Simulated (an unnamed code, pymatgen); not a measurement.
# What does Sr2SnS2O2 look like in a diffractometer?

Space group I4/mmm (no. 139), a = 5.1760 Å, c = 12.0645 Å.

| site | atom | x | y | z |
| --- | --- | --- | --- | --- |
| 2a | Sn | 0 | 0 | 0 |
| 4e | Sr | 1/2 | 1/2 | 0.1484 |
| 4c | S | 0 | 1/2 | 0 |
| 4e | O | 1/2 | 1/2 | 0.3344 |

A made-up structure: cell and coordinates come from a PBE relaxation of a made-up starting structure.

Q: Which lines appear with X-rays of λ = 0.2066 Å between 2° and 9°, and how strong are they (lines of intensity 1 or more; isotropic B of 0.39 Å² (Sn), 0.48 Å² (Sr), 0.62 Å² (S) and 0.74 Å² (O))?

```csv
2θ (°),d (Å),I,hkl
2.489,4.7567,4.4,101
3.235,3.6600,77.3,110
3.728,3.1756,100.0,103
4.575,2.5880,73.5,200
4.979,2.3784,10.3,202
5.087,2.3276,8.4,114
5.209,2.2733,1.2,211
5.415,2.1869,12.2,105
5.890,2.0107,14.3,006
5.903,2.0062,61.1,213
6.472,1.8300,26.8,220
6.721,1.7623,15.9,116
6.764,1.7512,4.2,222
7.091,1.6704,10.9,215
7.237,1.6368,17.7,310
7.460,1.5878,27.5,206
7.471,1.5856,15.7,303
7.856,1.5081,2.8,008
8.235,1.4386,3.5,314
8.442,1.4035,3.1,305
8.497,1.3943,2.1,118
8.755,1.3534,16.3,226
8.764,1.3520,19.3,323
```

The strongest lines are 103 at 3.73°, 110 at 3.23° and 200 at 4.58°. These are simulated lines (pymatgen; kinematic powder X-ray diffraction, neutral independent atoms without anomalous dispersion, Lorentz-polarisation factor of an unpolarised beam without monochromator). The library's third form-factor coefficient of Sn was corrected from 2.118 to 2.78.

Intensity goes as |F|² × multiplicity × Lorentz-polarisation factor, with F = Σ f exp(−B s²) × Σ exp 2πi(hx + ky + lz) over the elements, s = sin θ/λ (f in electrons):

| hkl | s (Å⁻¹) | Sn: f·T × phase sum | Sr: f·T × phase sum | S: f·T × phase sum | O: f·T × phase sum | abs F | m | LP | I |
| --- | --- | --- | --- | --- | --- | --- | --- | --- | --- |
| 103 | 0.157 | 42.46 × (2.00) | 31.50 × (3.76) | 12.16 × (0.00) | 6.23 × (-4.00) | 178.5 | 8 | 1887.3 | 100.0 |
| 101 | 0.105 | 45.85 × (2.00) | 34.04 × (-2.38) | 13.92 × (0.00) | 7.11 × (2.02) | 24.9 | 8 | 4236.9 | 4.4 |
| 202 | 0.210 | 39.05 × (2.00) | 28.87 × (-1.16) | 10.56 × (4.00) | 5.28 × (-1.95) | 76.6 | 8 | 1057.1 | 10.3 |

For 103, |F| is 63 % of what all atoms in phase would give; for 101 it is 8 %.

Q: Which lines appear with neutrons of λ = 1.1545 Å between 1° and 50°, and how strong are they (lines of intensity 1 or more; no thermal factor)?

| 2θ (°) | d (Å) | I | hkl |
| --- | --- | --- | --- |
| 13.941 | 4.7567 | 6.5 | 101 |
| 18.149 | 3.6600 | 95.9 | 110 |
| 20.946 | 3.1756 | 13.0 | 103 |
| 21.262 | 3.1291 | 17.4 | 112 |
| 22.068 | 3.0161 | 1.6 | 004 |
| 25.776 | 2.5880 | 100.0 | 200 |
| 28.719 | 2.3276 | 34.3 | 114 |
| 29.420 | 2.2733 | 3.1 | 211 |
| 30.610 | 2.1869 | 15.7 | 105 |
| 33.367 | 2.0107 | 25.7 | 006 |
| 33.445 | 2.0062 | 10.6 | 213 |
| 34.184 | 1.9641 | 2.9 | 204 |
| 36.775 | 1.8300 | 51.4 | 220 |
| 38.241 | 1.7623 | 35.7 | 116 |
| 40.434 | 1.6704 | 18.9 | 215 |
| 41.302 | 1.6368 | 40.5 | 310 |
| 42.637 | 1.5878 | 65.8 | 206 |
| 42.700 | 1.5856 | 3.4 | 303 |
| 42.867 | 1.5797 | 9.3 | 312 |
| 43.303 | 1.5645 | 1.9 | 224 |
| 45.012 | 1.5081 | 1.9 | 008 |
| 47.313 | 1.4386 | 27.7 | 314 |
| 47.775 | 1.4255 | 1.3 | 321 |
| 48.574 | 1.4035 | 6.9 | 305 |

The strongest lines are 200 at 25.78°, 110 at 18.15° and 206 at 42.64°. Calculated with pymatgen: kinematic powder neutron diffraction, constant wavelength, bound coherent scattering lengths of natural elements, Lorentz factor 1/(sin² θ cos θ), nuclear scattering alone.

Scattering powers: Sn Z = 50, b = 6.225 fm, Sr Z = 38, b = 7.02 fm, S Z = 16, b = 2.847 fm and O Z = 8, b = 5.803 fm.

Wall times of the underlying runs (Sr2SnS2O2), all on 4 threads of Arm Neoverse V1, shared host:

| program | run | level | atoms | k-mesh | cutoff | wall time |
| --- | --- | --- | --- | --- | --- | --- |
| pymatgen | X-ray powder pattern | – | – | – | – | 1.6 s |
| pymatgen | neutron powder pattern | – | – | – | – | 1.5 s |
| unnamed code | cell relaxation | PBE | 7 | 9×9×9 | 420 eV | 78 s |

[Logs are printed without paths, hosts, clocks, repeated set-up lines and the standing remarks that a program may print on its own settings, such as how far it seeks lower states.]

[A formula made up here can match a known compound.]
